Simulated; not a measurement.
# Barriers and T(E) in SiC/Zr, part 3 of 5

Is SiC/Zr a contact for electrons or for holes? The semiconductor is SiC zinc blende(111), undoped, with its far face capped by hydrogen, and the metal is Zr hcp(0001), in direct contact. After relaxation the nearest pair at the metal is Zr–Si at 3.08 Å, at a slant. The common net has a side of 3.097 Å, which strains the semiconductor by +0.0 % and the metal by -4.1 %, against typed lattice constants near PBE's. The first steps treat the bulk crystals alone.

PBE DFT, plane waves, PAW files (the session's first sound run).

So far. Step 4 (Relaxation): The largest force component on a free atom ends at 0.032 eV/Å. At one or more of this run's solves the program warned of density in the dipole ramp over its bound, where dipole, forces and levels can be off.

## 5. T(E) from the semiconductor into the metal, atomic planes in the barrier 6, gap between the electrodes 10.15 Å

This step: PBE DFT, plane waves, PAW files; ballistic transmission by layer matching between semi-infinite leads.

System of this step: SiC/Zr. The cell holds 39 atoms: 13 C, 13 Si, 12 Zr and 1 H. Cell: a = 3.097 Å, b = 3.097 Å, c = 92.239 Å, α = 90.0°, β = 90.0°, γ = 120.0°. Regions: left electrode, 20 atoms (10 C and 10 Si); barrier, 6 atoms (3 C and 3 Si); right electrode, 12 atoms (12 Zr). Vacuum lies along c.

The semiconductor is one lead and the metal the other. The lead's open channels mark its band edges against the Fermi level.

Input file input.yaml:

```yaml
crystal:
  lattice:
    - [3.097, 0.0, 0.0]
    - [-1.5485, 2.6820806755, 0.0]
    - [0.0, 0.0, 92.2389474345]
  atoms:
    - { symbol: C, position: [0.66666667, 0.33333333, 0.1637052505] }
    - { symbol: Si, position: [0.0, 0.0, 0.1705582053] }
    - { symbol: C, position: [0.0, 0.0, 0.1911196184] }
    - { symbol: Si, position: [0.33333333, 0.66666667, 0.1979725731] }
    - { symbol: C, position: [0.33333333, 0.66666667, 0.2185339862] }
    - { symbol: Si, position: [0.66666667, 0.33333333, 0.2253869409] }
    - { symbol: C, position: [0.66666667, 0.33333333, 0.245948354] }
    - { symbol: Si, position: [0.0, 0.0, 0.2528013087] }
    - { symbol: C, position: [0.0, 0.0, 0.2733627218] }
    - { symbol: Si, position: [0.33333333, 0.66666667, 0.2802156765] }
    - { symbol: C, position: [0.33333333, 0.66666667, 0.3007770896] }
    - { symbol: Si, position: [0.66666667, 0.33333333, 0.3076300443] }
    - { symbol: C, position: [0.66666667, 0.33333333, 0.3281914574] }
    - { symbol: Si, position: [0.0, 0.0, 0.3350444121] }
    - { symbol: C, position: [0.0, 0.0, 0.3556058252] }
    - { symbol: Si, position: [0.33333333, 0.66666667, 0.3624587799] }
    - { symbol: C, position: [0.33333333, 0.66666667, 0.383020193] }
    - { symbol: Si, position: [0.66666667, 0.33333333, 0.3898731478] }
    - { symbol: C, position: [0.66666667, 0.33333333, 0.4104307195] }
    - { symbol: Si, position: [0.0, 0.0, 0.4172816769] }
    - { symbol: C, position: [0.0, 0.0, 0.4378625142] }
    - { symbol: Si, position: [0.33333333, 0.66666667, 0.4447093622] }
    - { symbol: C, position: [0.33333333, 0.66666667, 0.4652833906] }
    - { symbol: Si, position: [0.66666667, 0.33333333, 0.4721205548] }
    - { symbol: C, position: [0.66666667, 0.33333333, 0.4926917671] }
    - { symbol: Si, position: [0.0, 0.0, 0.5000536985] }
    - { symbol: Zr, position: [0.33333333, 0.66666667, 0.5272741186] }
    - { symbol: Zr, position: [0.66666667, 0.33333333, 0.5555538098] }
    - { symbol: Zr, position: [0.33333333, 0.66666667, 0.584881816] }
    - { symbol: Zr, position: [0.66666667, 0.33333333, 0.6141416473] }
    - { symbol: Zr, position: [0.33333333, 0.66666667, 0.6434014786] }
    - { symbol: Zr, position: [0.66666667, 0.33333333, 0.6726613099] }
    - { symbol: Zr, position: [0.33333333, 0.66666667, 0.7019211411] }
    - { symbol: Zr, position: [0.66666667, 0.33333333, 0.7311809724] }
    - { symbol: Zr, position: [0.33333333, 0.66666667, 0.7604408037] }
    - { symbol: Zr, position: [0.66666667, 0.33333333, 0.789700635] }
    - { symbol: Zr, position: [0.33333333, 0.66666667, 0.8189604662] }
    - { symbol: Zr, position: [0.66666667, 0.33333333, 0.8482202975] }
    - { symbol: H, position: [0.66666667, 0.33333333, 0.1517797025] }
kpoints:
  mp_grid: { grid: [12, 12, 1] }
scf:
  occupations: { method: fermi_dirac, width: 0.1 }
  max_iter: 150
hamiltonian:
  xc: pbe
efield:
  axis: 3
  dipole_correction: true
output:
  transmission:
    kmesh: [18, 18]
    e_range: [-2.5, 2.5]
    de: 0.05
    leads: [[8, 10], [32, 34]]
  dos: { projected: true, e_range: [-6, 5], de: 0.05 }
  write_potential: true
  write_density: true
  volumetric_format: npy
  elf: true
```

The run is started by

```console
$ dft run input.yaml --threads 4 --pin off --max-ram 12288MiB --backend cpu --events-out ev --progress --plain --runs-dir out
```

Numbers of over 12 decimals in the logs are rounded to 6 here.

Output:

```text
[...]
Crystal: 39 atoms, lattice volume = 766.174 Å³
Basis set: ecut = 420 eV, 14889 PW (Γ)
Bands: 164, of which v1, the nominal top of the filled ones, is band 125 counted from 1 (124 counted from 0)
Symmetry: 6 space group operations
[...]
k-points: 19 of 144 (time reversal used)
[...]
SCF iter   1: F=—  HF=-61753.584890 eV  |F-HF|=—  |Δ(HF+E_count)|=         —  Δρ=5.37e-3  dr2=2.55e1  ethr=1.77e-3  p=-0.087 e·Å  D=-2.06e-2 V/Å  ΔV_dip=1.90 eV  dr2_dipole=9.15e-1  V_vac-E_F(+/−)=4.57/2.67 eV  ⟨swp⟩=13.3  Hψ=19281  notcnv=0  defer=36
[...]
SCF iter  21: F=-61753.449648 eV  HF=-61753.449648 eV  |F-HF|=3.52e-9  |Δ(HF+E_count)|=   1.41e-8  Δρ=7.49e-7  dr2=1.03e-8  ethr=4.02e-11  p=-0.046 e·Å  D=-1.09e-2 V/Å  ΔV_dip=1.00 eV  dr2_dipole=5.94e-10  V_vac-E_F(+/−)=4.26/3.25 eV  ⟨swp⟩=4.5  Hψ=4684  notcnv=0
SCF 1 converged in 21 iterations: F = -61753.449648 eV  dr2 = 1.03e-8
[...]
transmission: 241 of 2405 steps passed
transmission: 481 of 2405 steps passed
[...]
transmission: 2405 of 2405 steps passed
WARN: The output density's exchange-correlation potential varies sharply where the density is thin. Do not read a vacuum level from v_tot or v_xc, or from such a field of the output density. On a cell that repeats whose density bears no net charge and no dipole along the vacuum's axis use v_es (v_loc + v_h of the components); under efield.dipole_correction with no amplitude use v_es + v_field, which holds any externa [...]
SCF converged after 21 iterations
Free energy (F): -61753.449648 eV
[...]
Internal energy: -61752.950368 eV  (E = F + TS)
E sigma→0 (E₀):  -61753.200008 eV
Entropy (-TS):   -0.499280 eV (-12.802 meV/atom)
Fermi energy:    7.705259 eV
Dipole field:    D = -0.010869 V/Å  (p = -0.046019 e·Å, saw-weighted, corrected)
Work function:   Φ+ = 4.2563 eV   Φ− = 3.2538 eV
[...]
--- Band table (eV; the first three rows and the last of 19) ---
  k-point 0: bands = [... 121 lower, 8.0003, 8.0512, 8.2334, 8.3645, 8.7363, 8.7363, 8.7487, 8.7487, ... 35 higher]
  k-point 1: bands = [... 121 lower, 7.9414, 7.9752, 7.9992, 8.0770, 8.4829, 8.5086, 8.5342, 8.5810, ... 35 higher]
  k-point 2: bands = [... 121 lower, 7.6638, 7.7066, 7.7668, 7.8152, 7.9646, 8.0294, 8.1533, 8.2117, ... 35 higher]
  k-point 18: bands = [... 121 lower, 6.8537, 6.9043, 7.1240, 7.8080, 7.8142, 7.8228, 7.8244, 7.8356, ... 35 higher]
--- Transmission ---
  basis      : 73 plane waves across, 65 finite elements along
  points     : 37, standing for a mesh of 18 x 18
  energies   : 101 from -2.500000 to 2.500000 eV about the Fermi level, 0.050000 eV apart; the leads are filled to 0.000000 eV, and channels, transmission and decay are at 0.000000 eV
  crystal 0  : C1Si1, at the sites [8, 10], period 2.5287 Å, over 31.61 Å; its Hamiltonian steps by up to 0.9 meV
    offset         : up to 0.0000 Å between an atom of the period and one for which it stands
    channels       : 0.000000e0 a spin
    conductance    : none, the energies end too early or step too widely for 300 K: set another output.transmission.e_range or a lower de, or, where they end at an eighth of basis.ecutwfc, a higher one
    slowest decay  : 0.1659 /Å at (0.5000, 0.0000)
  crystal 1  : Zr2, at the sites [32, 34], period 5.3978 Å, over 29.69 Å; its Hamiltonian steps by up to 16.7 meV
[...]
channels       : 6.820988e-1 a spin
[...]
slowest decay  : 0.0019 /Å at (0.1111, 0.1111)
  junction   : crystal 0 to crystal 1, 31.54 to 62.70 Å
    transmission   : 0.000000e0 a spin
[...]
```

It took 5.3 min on 4 threads of Arm Neoverse V2, shared host; peak memory 4.2 GiB.

The column dr2 measures how far the density is from self-consistency, as an energy; F and HF (Harris–Foulkes) agree once it is small.

Numbers from this step:

* free energy: -61753.4496 eV
* Fermi energy: 7.705 eV
* level to which the leads are filled: 0 eV from the Fermi level
* transmission at the Fermi level (a spin, zone mean): 0
* channels of the lower lead: 0
* channels of the upper lead: 0.6821
* potential step in the lower lead: 0.9 meV
* potential step in the upper lead: 16.7 meV
* work function, upper face: 4.256 eV
* work function, lower face: 3.254 eV
* dipole moment: -0.04602 e·Å
* dipole field: -0.01087 V/Å

One spin. The transmission, zone mean by energy, zero at the Fermi level:

energy (eV), transmission, zone mean and a bar:
```
    -2.50      0.509 ##############################
    -2.35      0.443 ##########################
    -2.25      0.426 #########################
    -2.20      0.447 ##########################
    -2.10      0.374 ######################
    -1.95      0.285 #################
    -1.80      0.124 #######
    -1.70      0.088 #####
    -1.55      0.012 #
    -1.40      0.014 #
    -1.30      0.000 
    -1.15      0.000 
    -1.00      0.000 
    -0.90      0.000 
    -0.75      0.000 
    -0.60      0.000 
    -0.45      0.000 
    -0.35      0.000 
    -0.20      0.000 
    -0.05      0.000 
     0.00      0.000 
     0.05      0.000 
     0.20      0.000 
     0.35      0.000 
     0.45      0.007 
     0.60      0.026 ##
     0.70      0.059 ###
     0.75      0.044 ###
     0.90      0.031 ##
     1.00      0.048 ###
     1.15      0.098 ######
     1.30      0.143 ########
     1.40      0.145 #########
     1.55      0.153 #########
     1.70      0.127 #######
     1.80      0.128 ########
     1.95      0.128 ########
     2.10      0.102 ######
     2.25      0.096 ######
     2.35      0.084 #####
     2.50      0.097 ######
```

One spin. The open channels, zone mean by energy, zero at the Fermi level:

| energy (eV) | lower lead | upper lead |
| --- | --- | --- |
| -2.50 | 1.52 | 1.01 |
| -2.35 | 1.41 | 0.833 |
| -2.25 | 1.35 | 0.769 |
| -2.10 | 1.21 | 0.880 |
| -1.95 | 0.972 | 0.830 |
| -1.80 | 0.75 | 0.590 |
| -1.70 | 0.676 | 0.664 |
| -1.55 | 0.509 | 0.590 |
| -1.40 | 0.435 | 0.645 |
| -1.30 | 0.306 | 0.75 |
| -1.15 | 0.157 | 0.954 |
| -1.00 | 0.0648 | 0.917 |
| -0.90 | 0 | 1.18 |
| -0.75 | 0 | 1.21 |
| -0.60 | 0 | 1.32 |
| -0.45 | 0 | 1.01 |
| -0.35 | 0 | 0.954 |
| -0.20 | 0 | 0.682 |
| -0.05 | 0 | 0.608 |
| 0.00 | 0 | 0.682 |
| 0.05 | 0 | 1.16 |
| 0.20 | 0 | 1.13 |
| 0.35 | 0 | 1.24 |
| 0.45 | 0.00926 | 1.22 |
| 0.60 | 0.0278 | 1.16 |
| 0.75 | 0.0648 | 1.19 |
| 0.90 | 0.120 | 0.898 |
| 1.00 | 0.120 | 0.880 |
| 1.15 | 0.176 | 0.849 |
| 1.30 | 0.176 | 0.849 |
| 1.40 | 0.213 | 1.02 |
| 1.55 | 0.306 | 1.02 |
| 1.70 | 0.306 | 1.09 |
| 1.80 | 0.343 | 1.13 |
| 1.95 | 0.361 | 1.25 |
| 2.10 | 0.472 | 1.27 |
| 2.25 | 0.528 | 1.15 |
| 2.35 | 0.528 | 1.13 |
| 2.50 | 0.602 | 1.18 |

Projected DOS an atom over height of the atomic layer and energy from the Fermi level. Layers: H C Si C Si C Si C Si C Si C Si C Si C Si C Si C Si C Si C Si C Si Zr Zr Zr Zr Zr Zr Zr Zr Zr Zr Zr Zr; projections on atoms miss part of the total, and the computed bands can run out at the top of the range; a column is the mean of 3 neighbouring layers, the last of those left over.

Values in states/eV, 22 rows by 13 columns, each cell a mean:
```
0.13 0.13 0.14 0.12 0.13 0.12 0.14 0.13 0.16 0.82 0.74 0.77 1.03
0.09 0.12 0.16 0.14 0.17 0.14 0.15 0.13 0.12 0.83 0.86 0.84 0.95
0.04 0.08 0.08 0.07 0.08 0.07 0.09 0.08 0.08 0.92 0.96 0.96 1.15
0.02 0.08 0.10 0.09 0.10 0.08 0.09 0.05 0.10 1.30 1.28 1.26 1.30
0.01 0.04 0.04 0.03 0.03 0.03 0.04 0.05 0.18 1.29 1.14 1.13 1.00
0.01 0.02 0.04 0.04 0.04 0.03 0.03 0.03 0.11 1.33 1.47 1.50 1.49
0.00 0.00 0.00 0.01 0.01 0.01 0.01 0.02 0.11 1.72 1.62 1.57 1.63
0.00 0.00 0.00 0.00 0.00 0.00 0.00 0.01 0.05 1.02 1.06 1.12 1.48
0.00 0.00 0.00 0.00 0.00 0.00 0.00 0.03 0.13 1.15 1.08 1.03 1.20
0.03 0.02 0.01 0.01 0.00 0.01 0.01 0.05 0.16 1.39 1.42 1.45 1.53
0.12 0.14 0.10 0.19 0.11 0.18 0.10 0.17 0.18 1.21 1.36 1.35 1.30
0.20 0.33 0.24 0.38 0.23 0.38 0.24 0.34 0.29 0.87 0.92 0.93 0.90
0.26 0.53 0.37 0.52 0.36 0.54 0.35 0.48 0.41 1.30 1.32 1.31 1.31
0.36 0.69 0.45 0.63 0.46 0.62 0.46 0.63 0.43 1.22 1.21 1.20 1.15
0.31 0.60 0.39 0.59 0.41 0.58 0.41 0.58 0.39 0.76 0.80 0.82 0.65
0.35 0.62 0.47 0.59 0.47 0.59 0.45 0.59 0.40 0.39 0.40 0.40 0.31
0.34 0.66 0.52 0.63 0.51 0.64 0.50 0.66 0.45 0.21 0.19 0.19 0.20
0.30 0.58 0.46 0.55 0.45 0.55 0.46 0.56 0.43 0.13 0.13 0.13 0.11
0.32 0.49 0.36 0.46 0.38 0.45 0.39 0.47 0.41 0.12 0.10 0.10 0.11
0.33 0.39 0.34 0.40 0.34 0.41 0.34 0.40 0.38 0.10 0.11 0.11 0.08
0.36 0.31 0.32 0.38 0.32 0.38 0.31 0.39 0.36 0.04 0.04 0.04 0.02
0.43 0.37 0.35 0.40 0.34 0.39 0.35 0.43 0.33 0.02 0.00 0.00 0.00
```
Columns: height of the atomic layer (Å) from 14.9 to 75.5 (not evenly spaced); rows upwards: energy from the Fermi level (eV) from -6 to 3.15.

Electrostatic potential energy in the ca plane at fractional y = 0.333, with atoms of C and Si and Zr and H within 0.2 Å of it. With pseudopotentials it is smooth inside the atoms' cores, unlike the true potential.

Ten even steps from '0' (-53 eV) to '9' (10 eV), each cell a mean:
```
99999999997567998889999998899986446899988899
99999999973014872169999999999972001689999999
99999999972003750048999999999961000589999999
99999999984115873269999999999973002699999999
99999999998668998889999988899987556899988899
99988899999999999888899887789999889999876789
99987789999999999877899876679999999999876789
99988899999899999888899987789998888999877789
```
Columns run along c (16.0 Å, from fractional 0.43 to 0.60 of the cell; values clipped at the 3rd and 97th percentile), rows up along a (3.1 Å). Atoms in or near the plane, at fractional coordinates: Si at (0.47, 0.67), C at (0.49, 0.67), Zr at (0.56, 0.67).

Valence density in the ca plane at fractional y = 0.333, with atoms of C and Si and Zr and H within 0.2 Å of it. It is the smooth field of the valence electrons, not physical close to the nuclei.

Ten steps, logarithmic in the rise over the least value, from '0' (0.1 e/Å³) to '9' (3.9 e/Å³), each cell a mean:
```
22344322345544456664322234433346886432334432
10122111244335677875311223333368999633333333
00011101233125678875311223333469999743333333
11122211244435567775311233333358998633333333
22344322345544456664322234433346776432344432
34565433455542234444333356643333443323456543
34566543455532123444333356653333333223466643
34555433345543234554332345543333444322355543
```
Columns run along c (16.0 Å, from fractional 0.43 to 0.60 of the cell), rows up along a (3.1 Å). Atoms in or near the plane, at fractional coordinates: Si at (0.47, 0.67), C at (0.49, 0.67), Zr at (0.56, 0.67).

ELF in the ca plane at fractional y = 0.333, with atoms of C and Si and Zr and H within 0.2 Å of it. It is the smooth field of the valence electrons, not physical close to the nuclei.

Values in units of 1e-1, 5 rows by 16 columns, each cell a mean:
```
0.0 0.0 0.0 0.0 0.0 0.1 3.9 8.2 6.9 6.9 1.4 3.5 1.8 4.2 4.7 6.4
0.0 0.0 0.0 0.0 0.0 0.3 6.7 9.9 5.1 5.2 0.6 0.6 0.6 2.2 2.4 8.3
0.0 0.0 0.0 0.0 0.0 0.1 4.0 8.2 6.8 6.8 1.3 3.3 1.8 4.2 4.6 6.4
0.0 0.0 0.0 0.0 0.0 0.0 0.3 1.3 4.1 5.0 4.3 8.1 4.4 5.4 6.2 2.1
0.0 0.0 0.0 0.0 0.0 0.0 0.2 1.1 4.0 4.9 4.4 8.2 4.5 5.4 6.2 1.9
```
Columns run along c (16.0 Å, from fractional 0.07 to 0.24 of the cell), rows up along a (3.1 Å). Atoms in or near the plane, at fractional coordinates: C at (0.16, 0.67), Si at (0.23, 0.67), H at (0.15, 0.67).

The semiconductor's channels close between -1.00 and +0.45 eV. In the worse lead the potential repeats within 17 meV, which the program lets pass.

[end of part 3 of 5]

[Logs are printed without paths, hosts, clocks, repeated set-up lines and the standing remarks that a program may print on its own settings, such as how far it seeks lower states.]

[Hosts, paths, dates, database ids (printed as entryN), source tags and the programs' standing remarks are cut or masked in the printed files.]
